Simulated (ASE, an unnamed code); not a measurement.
# Settings and their price: Σ13 (111) twist boundary in a Be2C-Be2B solid solution (234 atoms)

The cell holds 234 atoms: 62 C, 156 Be and 16 B. Its edges and angles: a = 11.219 Å, b = 11.219 Å, c = 17.064 Å, α = 90.0°, β = 90.0°, γ = 120.0°. It derives from Be2C and Be2B. Antifluorite-type Be2C lattice (a = 4.4005 Å, the value set for the mixture); two grains turned against each other by 27.80 deg about [111]; 1 x 1 coincidence cells, 1 lattice periods a grain, two boundaries a cell, upper grain shifted by [0, 0.474] of the boundary cell and opened by 0.91 Å, no atom removed; 16 of 78 C sites given to B at random (lattice constant by Vegard's rule between Be2C and Be2B); not relaxed, displaced by a Gaussian of 0.02 Å. Regions: lower grain, 117 atoms (30 C, 78 Be and 9 B); upper grain, 117 atoms (32 C, 78 Be and 7 B).

Geometry: as built.

Reference run: Kohn-Sham DFT, PBE, PAW (set soft_2), plane waves (unnamed code), cutoff 420 eV, k-mesh 2×2×1, fermi-dirac smearing of 0.05 eV.

```
r.m.s. force component                           : 0.821 eV/Å
pressure                                         : -6.638 GPa
spacing of highest filled and lowest empty level : 0.0113 eV
SCF cycles                                       : 10
time                                             : 1.9 min on 4 threads of AMD EPYC 9R45 (Zen 5), shared host
```

Variants, in no order:
A. k-mesh 3×3×2
B. functional BLYP
C. support functions medium

**Question.** Rank the variants by how far their forces lie from the reference's, least first.

C, A, B.

| variant | Δ force, r.m.s. (meV/Å) | share of r.m.s. force (%) |
| --- | --- | --- |
| C. support functions medium | 0.233 | 0.0284 |
| A. k-mesh 3×3×2 | 27.5 | 3.35 |
| B. functional BLYP | 73.9 | 9.00 |

[Logs are printed without paths, hosts, clocks, repeated set-up lines and the standing remarks that a program may print on its own settings, such as how far it seeks lower states.]

[Hosts, paths, dates, database ids (printed as entryN), source tags and the programs' standing remarks are cut or masked in the printed files.]
